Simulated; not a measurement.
# Simulated STM of Fe(100)-(2x1)-Au surface alloy, part 2 of 3

Aim: Tersoff-Hamann images and vacuum spectra of Fe(100)-(2x1)-Au surface alloy.

Plane-wave DFT, PBE, built-in PAW (the session's first sound run).

So far, work function, upper face (eV): step 2 (relaxation) 4.52.

## 3. Images and spectra

This step: plane-wave DFT, PBE, built-in PAW; Tersoff-Hamann images.

In the Tersoff-Hamann model the current follows the density of the states between the Fermi level and the bias, at the tip's place. That density is a faint tail, so the mesh is dense, empty bands are added and converged tightly, and narrow windows give the spectrum.

Contents of input.yaml:

```yaml
crystal:
  lattice:
    - [5.74, 0.0, 0.0]
    - [0.0, 2.87, 0.0]
    - [0.0, 0.0, 23.104]
  atoms:
    - { symbol: Fe, position: [0.0, 0.0, 0.367901662], spin: 2.5 }
    - { symbol: Fe, position: [0.5, 0.0, 0.367901662], spin: 2.5 }
    - { symbol: Fe, position: [0.25, 0.5, 0.4300121191], spin: 2.5 }
    - { symbol: Fe, position: [0.75, 0.5, 0.4300121191], spin: 2.5 }
    - { symbol: Fe, position: [0.0, 0.0, 0.4915192695], spin: 2.5 }
    - { symbol: Fe, position: [0.5, 0.0, 0.491080337], spin: 2.5 }
    - { symbol: Fe, position: [0.2457548715, 0.5, 0.5542417914], spin: 2.5 }
    - { symbol: Fe, position: [0.7542451285, 0.5, 0.5542417914], spin: 2.5 }
    - { symbol: Fe, position: [0.0, 0.0, 0.6138767757], spin: 2.5 }
    - { symbol: Au, position: [0.5, 0.0, 0.6280779729] }
magnetization:
  spin_polarized: true
kpoints:
  mp_grid: { grid: [10, 20, 1] }
hamiltonian:
  xc: pbe
scf:
  occupations: { method: fermi_dirac, width: 0.05 }
  convergence: { dr2_threshold: 1.0e-09 }
  n_extra_bands: 22
efield:
  axis: 3
  dipole_correction: true
  ramp_position: 0.97
  ramp_width: 0.06
output:
  band_densities:
    - { e_range: [-0.05, 0] }
    - { e_range: [-0.4, 0] }
    - { e_range: [-1.2, 0] }
    - { e_range: [0, 0.05] }
    - { e_range: [0, 0.4] }
    - { e_range: [0, 1.2] }
    - { e_range: [-2.0, -1.8] }
    - { e_range: [-1.8, -1.6] }
    - { e_range: [-1.6, -1.4] }
    - { e_range: [-1.4, -1.2] }
    - { e_range: [-1.2, -1.0] }
    - { e_range: [-1.0, -0.8] }
    - { e_range: [-0.8, -0.6] }
    - { e_range: [-0.6, -0.4] }
    - { e_range: [-0.4, -0.2] }
    - { e_range: [-0.2, 0.0] }
    - { e_range: [0.0, 0.2] }
    - { e_range: [0.2, 0.4] }
    - { e_range: [0.4, 0.6] }
    - { e_range: [0.6, 0.8] }
    - { e_range: [0.8, 1.0] }
    - { e_range: [1.0, 1.2] }
    - { e_range: [1.2, 1.4] }
    - { e_range: [1.4, 1.6] }
    - { e_range: [1.6, 1.8] }
    - { e_range: [1.8, 2.0] }
  band_residual_tolerance: 0.0001
  dos: { projected: true, e_range: [-5, 4] }
  write_potential: true
  write_density: true
  volumetric_format: npy
```

Run with:

```console
$ dft run input.yaml --threads 4 --pin off --max-ram 6144MiB --backend cpu --events-out ev --progress --plain --runs-dir out
```

Numbers of over 12 decimals in the logs are rounded to 6 here.

The log of the run:

```text
Warning: the band count 104 (scf.n_extra_bands) hosts the net moment |M| = 22.5000 μB (N_el = 163) but caps the reachable moment at 2·n_bands − N_el = 45.0000 μB, below the 112 bands that the automatic rule leaves for it — a moment growing past the seed, or the majority channel's smearing tail, pins there with fewer empty majority states than that count leaves; raise or omit scf.n_extra_bands unless the cap is intended
[...]
Crystal: 10 atoms, lattice volume = 380.611 Å³
Basis set: ecut = 420 eV, 7447 PW (Γ)
Bands: 104, of which v1, the nominal top of the filled ones, is band 82 counted from 1 (81 counted from 0)
Symmetry: 4 space group operations
k-points: 66 of 200
[...]
Starting moments: Σ|m| = 22.5 μB on 9 of 10 sites
[...]
SCF iter   1: F=—  HF=-53468.286553 eV  |F-HF|=—  |Δ(HF+E_count)|=         —  Δρ=5.40e-2 (↑3.58e-2 ↓5.40e-2)  dr2=7.76e1  dr2_m=4.42e0  M=24.307 μB ∫|m|=24.536 μB  β_m=1.00  ethr=3.10e-3  p=-0.000 e·Å  D=-3.12e-7 V/Å  ΔV_dip=0.00 eV  dr2_dipole=7.39e0  V_vac-E_F(+/−)=6.67/6.67 eV  ⟨swp⟩=9.2  Hψ=68028  notcnv=0  defer=75
[...]
SCF iter  18: F=-53469.188793 eV  HF=-53469.188793 eV  |F-HF|=2.18e-11  |Δ(HF+E_count)|=  1.46e-11  Δρ=7.35e-8 (↑7.35e-8 ↓7.08e-8)  dr2=5.72e-11  dr2_m=2.18e-12  M=24.188 μB ∫|m|=25.270 μB  ethr=1.00e-12  p=-0.063 e·Å  D=-3.00e-2 V/Å  ΔV_dip=0.69 eV  dr2_dipole=3.59e-14  V_vac-E_F(+/−)=4.51/3.82 eV  ⟨swp⟩=14.1  Hψ=50525  notcnv=0
SCF 1 converged in 18 iterations: F = -53469.188793 eV  dr2 = 5.72e-11
[...]
NSCF: frozen V_eff on 66 k-points
efield: sawtooth ramp at fractional position 0.9700 (kept from the solve that this one continues, or follows in the run), width 0.0600; the density the first Hamiltonian is built on has a dipole p = -0.063 e·Å; the dipole correction subtracts the counter field D = -3.00e-2 V/Å, which shifts the + side's vacuum level by +0.69 eV against the − side's; the planar-averaged density in the ramp window peaks in size at 9.5e-6 e/Å³
SCF converged after 18 iterations
Magnetization: 24.1883 μB (93.5941 up, 69.4059 down)
Absolute magnetization: 25.2720 μB (∫|ρ↑−ρ↓|, with the PAW one-centre terms)
[...]
Per-site moments (μB) at R_I (Å): [(2.998143, 1.025266), (2.983240, 1.025266), (2.419680, 1.019563), (2.419680, 1.019563), (2.521889, 1.021957), (2.577759, 1.019563), (2.573477, 1.005981), (2.573477, 1.005981), (2.883467, 1.005981), (0.093912, 1.099071)]
Free energy (F): -53469.188793 eV
[...]
Internal energy: -53469.104869 eV  (E = F + TS)
E sigma→0 (E₀):  -53469.146831 eV
Entropy (-TS):   -0.083924 eV (-8.392 meV/atom)
Fermi energy:    3.215060 eV
Dipole field:    D = -0.030033 V/Å  (p = -0.063171 e·Å, saw-weighted, corrected)
Work function:   Φ+ = 4.5132 eV   Φ− = 3.8193 eV
[...]
--- Band table (eV; the first three rows and the last of 132) ---
  k-point 0 ↑: bands = [... 78 lower, 1.5297, 1.6869, 1.7233, 1.7548, 1.8529, 1.8763, 2.0704, 2.1019, ... 18 higher]
  k-point 1 ↑: bands = [... 78 lower, 1.5623, 1.6888, 1.7411, 1.8057, 1.8575, 1.8652, 2.0786, 2.1041, ... 18 higher]
  k-point 2 ↑: bands = [... 78 lower, 1.6039, 1.7001, 1.7962, 1.8063, 1.8631, 1.9432, 2.0918, 2.1045, ... 18 higher]
  k-point 65 ↓: bands = [... 78 lower, 4.4715, 4.4897, 4.5026, 4.7858, 4.8276, 4.8572, 4.8581, 5.0120, ... 18 higher]
--- Band densities, each state counted as filled ---
  window                                       electrons  max residual (eV)  cut levels
  e_range: [-0.05, 0]                0.170000 + 0.260000             4.3e-6           0
  e_range: [-0.4, 0]                 1.460000 + 2.410000             6.1e-6           0
  e_range: [-1.2, 0]                 9.700000 + 9.505000             6.1e-6           0
  e_range: [0, 0.05]                 0.040000 + 0.510000             4.3e-6           0
  e_range: [0, 0.4]                  0.710000 + 3.555000             6.6e-6           0
  e_range: [0, 1.2]                 2.120000 + 10.130000             1.6e-5           0
  e_range: [-2, -1.8]                2.490000 + 0.865000             2.8e-6           0
  e_range: [-1.8, -1.6]              2.445000 + 0.880000             2.5e-6           0
  e_range: [-1.6, -1.4]              3.055000 + 1.770000             2.8e-6           0
  e_range: [-1.4, -1.2]              3.675000 + 2.405000             2.9e-6           0
  e_range: [-1.2, -1]                3.570000 + 1.940000             2.5e-6           0
  e_range: [-1, -0.8]                1.815000 + 1.790000             2.4e-6           0
  e_range: [-0.8, -0.6]              1.335000 + 1.600000             2.3e-6           0
  e_range: [-0.6, -0.4]              1.520000 + 1.765000             3.7e-6           0
  e_range: [-0.4, -0.2]              0.945000 + 1.150000             5.6e-6           0
  e_range: [-0.2, 0]                 0.515000 + 1.260000             6.1e-6           0
  e_range: [0, 0.2]                  0.310000 + 2.105000             6.6e-6           0
  e_range: [0.2, 0.4]                0.400000 + 1.450000             5.7e-6           0
  e_range: [0.4, 0.6]                0.290000 + 1.530000             2.5e-5           0
  e_range: [0.6, 0.8]                0.430000 + 1.020000             3.3e-5           0
  e_range: [0.8, 1]                  0.270000 + 1.425000             2.4e-5           0
  e_range: [1, 1.2]                  0.420000 + 2.600000             6.9e-6           0
  e_range: [1.2, 1.4]                0.250000 + 2.950000             4.1e-6           0
  e_range: [1.4, 1.6]                0.460000 + 2.425000             4.8e-6           0
  e_range: [1.6, 1.8]                0.280000 + 2.865000             4.5e-6           0
  e_range: [1.8, 2]                  0.335000 + 3.145000             4.4e-6           0
```

The job ended after 11 min (4 threads of Arm Neoverse V1, shared host; peak memory 4.9 GiB).

This step gave:

```
energy at zero smearing        : -53469.1468 eV
total moment                   : 24.19 μB
work function, upper face      : 4.513 eV
work function, lower face      : 3.819 eV
dipole along the normal        : -0.06317 e·Å
decay constant at -0.05 V      : 1.146 Å⁻¹
decay constant at -0.4 V       : 1.154 Å⁻¹
decay constant at -1.2 V       : 1.189 Å⁻¹
decay constant at +0.05 V      : 1.132 Å⁻¹
decay constant at +0.4 V       : 1.091 Å⁻¹
decay constant at +1.2 V       : 1.040 Å⁻¹
step between the vacuum levels : 0.6939 eV
```

Tip height over the top atom over a1 and a2. Constant current at the density 4.878e-05 e/Å^3, sample bias +0.4 V.

Values in Å, 12 rows by 16 columns, each cell a mean:
```
3.34 3.36 3.39 3.44 3.50 3.55 3.59 3.61 3.62 3.61 3.58 3.54 3.48 3.43 3.39 3.35
3.35 3.36 3.39 3.44 3.50 3.55 3.59 3.61 3.62 3.61 3.58 3.54 3.48 3.43 3.39 3.36
3.35 3.36 3.40 3.44 3.50 3.55 3.58 3.61 3.62 3.61 3.58 3.54 3.48 3.43 3.39 3.36
3.36 3.37 3.40 3.44 3.50 3.54 3.58 3.61 3.61 3.60 3.58 3.54 3.48 3.43 3.39 3.36
3.36 3.37 3.40 3.44 3.49 3.54 3.58 3.60 3.61 3.60 3.57 3.53 3.48 3.43 3.39 3.37
3.36 3.37 3.40 3.44 3.49 3.54 3.58 3.60 3.61 3.60 3.57 3.53 3.48 3.43 3.39 3.37
3.36 3.37 3.40 3.44 3.49 3.54 3.58 3.60 3.61 3.60 3.57 3.53 3.48 3.43 3.39 3.37
3.36 3.37 3.40 3.44 3.50 3.54 3.58 3.60 3.61 3.60 3.58 3.54 3.48 3.43 3.39 3.37
3.35 3.37 3.40 3.44 3.50 3.55 3.58 3.61 3.62 3.60 3.58 3.54 3.48 3.43 3.39 3.36
3.35 3.36 3.39 3.44 3.50 3.55 3.59 3.61 3.62 3.61 3.58 3.54 3.48 3.43 3.39 3.36
3.34 3.36 3.39 3.44 3.50 3.55 3.59 3.61 3.62 3.61 3.58 3.54 3.48 3.43 3.39 3.35
3.34 3.36 3.39 3.44 3.50 3.55 3.59 3.61 3.62 3.61 3.58 3.54 3.48 3.43 3.39 3.35
```
Columns: a1 from 0 to 0.95; rows upwards: a2 from 0 to 0.95.

Tip height over the top atom over a1 and a2. Constant current at the density 6.761e-06 e/Å^3, sample bias -0.05 V, tip polarisation 0.4 along the up spin.

Values in Å, 12 rows by 16 columns, each cell a mean:
```
3.28 3.30 3.34 3.40 3.50 3.58 3.64 3.69 3.70 3.68 3.64 3.57 3.47 3.39 3.33 3.29
3.28 3.29 3.33 3.40 3.49 3.57 3.64 3.68 3.69 3.68 3.63 3.56 3.47 3.39 3.32 3.29
3.27 3.28 3.32 3.39 3.48 3.57 3.63 3.67 3.69 3.67 3.62 3.55 3.46 3.38 3.32 3.28
3.26 3.27 3.31 3.38 3.47 3.55 3.62 3.66 3.68 3.66 3.61 3.54 3.44 3.36 3.30 3.27
3.25 3.27 3.30 3.37 3.46 3.55 3.61 3.65 3.67 3.65 3.60 3.53 3.44 3.36 3.30 3.26
3.25 3.26 3.30 3.36 3.46 3.54 3.61 3.65 3.66 3.64 3.60 3.53 3.43 3.35 3.29 3.26
3.25 3.26 3.30 3.37 3.46 3.54 3.61 3.65 3.67 3.65 3.60 3.53 3.43 3.35 3.29 3.26
3.25 3.27 3.31 3.37 3.47 3.55 3.62 3.66 3.67 3.65 3.61 3.54 3.44 3.36 3.30 3.27
3.26 3.28 3.32 3.38 3.48 3.56 3.63 3.67 3.68 3.66 3.62 3.55 3.45 3.37 3.31 3.27
3.27 3.29 3.33 3.39 3.49 3.57 3.64 3.68 3.69 3.67 3.63 3.56 3.46 3.38 3.32 3.29
3.28 3.30 3.34 3.40 3.50 3.58 3.64 3.68 3.70 3.68 3.63 3.57 3.47 3.39 3.33 3.29
3.28 3.30 3.34 3.41 3.50 3.58 3.65 3.69 3.70 3.68 3.64 3.57 3.47 3.39 3.33 3.30
```
Columns: a1 from 0 to 0.95; rows upwards: a2 from 0 to 0.95.

Tip height over the top atom over a1 and a2. Constant current at the density 3.954e-05 e/Å^3, sample bias -0.4 V.

Ten even steps from '_' (3.15 Å) to '@' (3.71 Å):
```
____..--==**##%%@@@@@@@@@@%%##**==--..__
____..--==**##%%@@@@@@@@@@%%##**==--..__
____..--==**##%%@@@@@@@@@@%%##**==--..__
____..::==++##%%@@@@@@@@@@%%##++==::..__
____..::==++##%%@@@@@@@@@@%%##++==::..__
____..::==++##%%%%@@@@@@%%%%##++==::..__
____..::==++**%%%%@@@@@@%%%%**++==::..__
____..::==++**##%%@@@@@@%%##**++==::..__
____..::--++**##%%@@@@@@%%##**++--::..__
____..::--++**##%%@@@@@@%%##**++--::..__
____..::--++**##%%@@@@@@%%##**++--::..__
____..::==++**##%%@@@@@@%%##**++==::..__
____..::==++**%%%%@@@@@@%%%%**++==::..__
____..::==++##%%%%@@@@@@%%%%##++==::..__
____..::==++##%%@@@@@@@@@@%%##++==::..__
____..::==++##%%@@@@@@@@@@%%##++==::..__
____..--==**##%%@@@@@@@@@@%%##**==--..__
____..--==**##%%@@@@@@@@@@%%##**==--..__
____..--==**##%%@@@@@@@@@@%%##**==--..__
____..--==**##%%@@@@@@@@@@%%##**==--..__
```
Columns: a1 from 0 to 0.95; rows upwards: a2 from 0 to 0.95.

Tip height over the top atom over a1 and a2. Constant current at the density 7.652e-05 e/Å^3, sample bias -1.2 V.

Ten even steps from '0' (3.27 Å) to '9' (3.67 Å):
```
00124578999998754210
00124578999998754210
00124578999998754210
00124568899988654210
00123567899987653210
00123567899987653210
00123567889887653210
00123567889887653210
00123467888887643210
00123467888887643210
00123467888887643210
00123567889887653210
00123567889887653210
00123567899987653210
00123567899987653210
00124568899988654210
00124578999998754210
00124578999998754210
00124578999998754210
00124578999998754210
```
Columns: a1 from 0 to 0.95; rows upwards: a2 from 0 to 0.95.

Density over a1 and a2. Constant height 3.5 Å over the top atom, sample bias -0.05 V, tip polarisation 0.4 along the up spin.

Ten even steps from '0' (0.38 × 1e-5 e/Å³) to '9' (1.11 × 1e-5 e/Å³):
```
00012357899987532100
00012356899986532100
00012356899986532100
00012356899986532100
00012346789876432100
00012346788876432100
00011346788876431100
00011345788875431100
00001345788875431000
00001345788875431000
00001345788875431000
00011345788875431100
00011346788876431100
00012346788876432100
00012346789876432100
00012356899986532100
00012356899986532100
00012356899986532100
00012357899987532100
00012357899987532100
```
Columns: a1 from 0 to 0.95; rows upwards: a2 from 0 to 0.95.

Local density of states 4 A over the top atom against energy, zero at the Fermi level; values in e/(Å³ eV):

```
energy (eV)  mean over the cell  over Au (atom 10)  over Fe (atom 9)
      -1.90              1.7e-5             2.7e-5            1.1e-5
      -1.70              9.7e-6             1.2e-5            9.8e-6
      -1.50              8.7e-6             1.1e-5            7.4e-6
      -1.30              8.5e-6             1.2e-5            6.2e-6
      -1.10              9.5e-6             1.3e-5            7.1e-6
      -0.90              1.2e-5             1.6e-5            9.6e-6
      -0.70              1.3e-5             1.4e-5            1.2e-5
      -0.50              2.0e-5             2.9e-5            1.3e-5
      -0.30              2.6e-5             3.7e-5            1.6e-5
      -0.10              3.7e-5             6.2e-5            1.8e-5
      -0.03              5.1e-5             8.5e-5            2.4e-5
       0.03              4.5e-5             6.8e-5            2.4e-5
       0.10              4.5e-5             6.0e-5            3.1e-5
       0.30              3.7e-5             4.4e-5            3.2e-5
       0.50              4.2e-5             5.5e-5            3.2e-5
       0.70              6.0e-5             7.3e-5            5.0e-5
       0.90              7.6e-5             8.2e-5            7.6e-5
       1.10              1.0e-4             7.7e-5            1.4e-4
       1.30              6.8e-5             6.1e-5            8.3e-5
       1.50              5.6e-5             7.0e-5            5.2e-5
       1.70              7.7e-5             1.0e-4            5.9e-5
       1.90              8.3e-5             1.1e-4            6.1e-5
```

Table of spin polarisation of the vacuum states at 4 A by energy, zero at the Fermi level:

```
energy (eV)  mean over the cell  over Au (atom 10)  over Fe (atom 9)
      -1.90               0.503              0.533             0.523
      -1.70               0.431              0.147             0.849
      -1.50               0.197              0.178             0.278
      -1.30              -0.154             -0.182           -0.0353
      -1.10               0.511              0.463             0.609
      -0.90               0.103            -3.6e-4             0.326
      -0.70              -0.293             -0.305            -0.217
      -0.50              -0.630             -0.666            -0.564
      -0.30              -0.600             -0.665            -0.421
      -0.10              -0.682             -0.766            -0.371
      -0.03              -0.416             -0.563             0.119
       0.03              -0.907             -0.922            -0.875
       0.10              -0.151             -0.200           -0.0230
       0.30               0.771              0.776             0.825
       0.50              -0.166             -0.248           -0.0628
       0.70               0.108              0.137             0.107
       0.90             -0.0413              0.175            -0.259
       1.10              -0.597             -0.270            -0.771
       1.30             -0.0922             0.0869            -0.233
       1.50              0.0545              0.305            -0.288
       1.70              -0.245             -0.359           -0.0486
       1.90              0.0945              0.122            0.0469
```

States from 0 to 1.2 eV. Planar mean of the window's density against height over the top atom:

```
height over the top atom (Å)  planar mean of the window's density (e/Å³)
                        1.50                                     0.00976
                        1.75                                     0.00627
                        2.00                                     0.00394
                        2.25                                     0.00245
                        2.50                                     0.00151
                        2.75                                      9.2e-4
                        3.00                                      5.6e-4
                        3.25                                      3.4e-4
                        3.50                                      2.0e-4
                        3.75                                      1.2e-4
                        4.00                                      7.3e-5
                        4.25                                      4.3e-5
                        4.50                                      2.5e-5
                        4.75                                      1.5e-5
                        5.00                                      8.8e-6
                        5.25                                      5.2e-6
                        5.50                                      3.0e-6
                        5.75                                      1.8e-6
                        6.00                                      1.0e-6
                        6.25                                      6.1e-7
                        6.50                                      3.6e-7
                        6.75                                      2.1e-7
                        7.00                                      1.2e-7
```

Projected DOS per atom over height of the atomic layer and energy from the Fermi level. Layers: Fe2 Fe2 Fe2 Fe2 FeAu from below.

Ten even steps from '_' (0.17 states/eV) to '@' (3.73 states/eV), each cell a mean:
```
__________
__________
__________
__......__
..====--__
::======::
++------::
::........
==__......
==....::..
..------..
::======::
++@@@@%%--
++**++**--
==::----==
**::--::--
**--::::::
==--==--==
==--::::++
::::....++
....::..**
____....++
```
Columns: height of the atomic layer (Å) from 8.5 to 14.3; rows upwards: energy from the Fermi level (eV) from -4.97 to 3.85.

Site moment by atom:

```
atom  site moment (μB)
 Fe1              3.00
 Fe2              2.98
 Fe3              2.42
 Fe4              2.42
 Fe5              2.52
 Fe6              2.58
 Fe7              2.57
 Fe8              2.57
 Fe9              2.88
Au10              0.09
```

Spin density in the ca plane at fractional y = 0.000, with atoms of Fe and Au within 0.2 Å of it.

Ten even steps from '0' (0.0 e/Å³) to '9' (6.2 e/Å³), each cell a mean:
```
00000263000003520000145100000000000000000000
00000010000000100000001000000000000000000000
00000000000000000000000000000000000000000000
00000000000000000000000000000000000000000000
00000000000000000000000000000000000000000000
00000010000000100000000000000000000000000000
00000263000003520000000000000000000000000000
00000395100004830000000000000000000000000000
00000131000001210000000000000000000000000000
00000000000000000000000000000000000000000000
00000000000000000000000000000000000000000000
00000000000000000000000000000000000000000000
00000000000000000000000000000000000000000000
00000121000001210000022000000000000000000000
00000395100004830000178200000000000000000000
```
Columns run along c (16.0 Å, from fractional 0.27 to 0.97 of the cell), rows up along a (5.7 Å). Atoms in or near the plane, at fractional coordinates: Fe at (0.37, 0.00), Fe at (0.37, 0.50), Fe at (0.49, 0.00), Fe at (0.49, 0.50), Fe at (0.61, 0.00), Au at (0.63, 0.50).

Band density in the ca plane at fractional y = 0.000, with atoms of Fe and Au within 0.2 Å of it.

Ten steps, logarithmic in the rise over the least value, from '0' (0.000 Å⁻³) to '9' (0.074 Å⁻³), each cell a mean:
```
00124788410138873112588631100000000000000000
00123544310124443112444421000000000000000000
00122222111111122112322211000000000000000000
00122221111111111111111111100000000000000000
01122222110111111111111222110000000000000000
01123444310013322110013422210000000000000000
01234787520026853210145433311000000000000000
01234798520037863210245534321000000000000000
01124666420025642210124423210000000000000000
01123323210012111111012322210000000000000000
00122221111111111111111111100000000000000000
00122221111111111112221111100000000000000000
00123333210122232112333221000000000000000000
00124676410136763112567521000000000000000000
00123798410038972111599621100000000000000000
```
Columns run along c (16.0 Å, from fractional 0.27 to 0.97 of the cell), rows up along a (5.7 Å). Atoms in or near the plane, at fractional coordinates: Fe at (0.37, 0.00), Fe at (0.37, 0.50), Fe at (0.49, 0.00), Fe at (0.49, 0.50), Fe at (0.61, 0.00), Au at (0.63, 0.50).

(Continued in part 3 of 3.)

[Logs are printed without paths, hosts, clocks, repeated set-up lines and the standing remarks that a program may print on its own settings, such as how far it seeks lower states.]

[Hosts, paths, dates, database ids (printed as entryN), source tags and the programs' standing remarks are cut or masked in the printed files.]
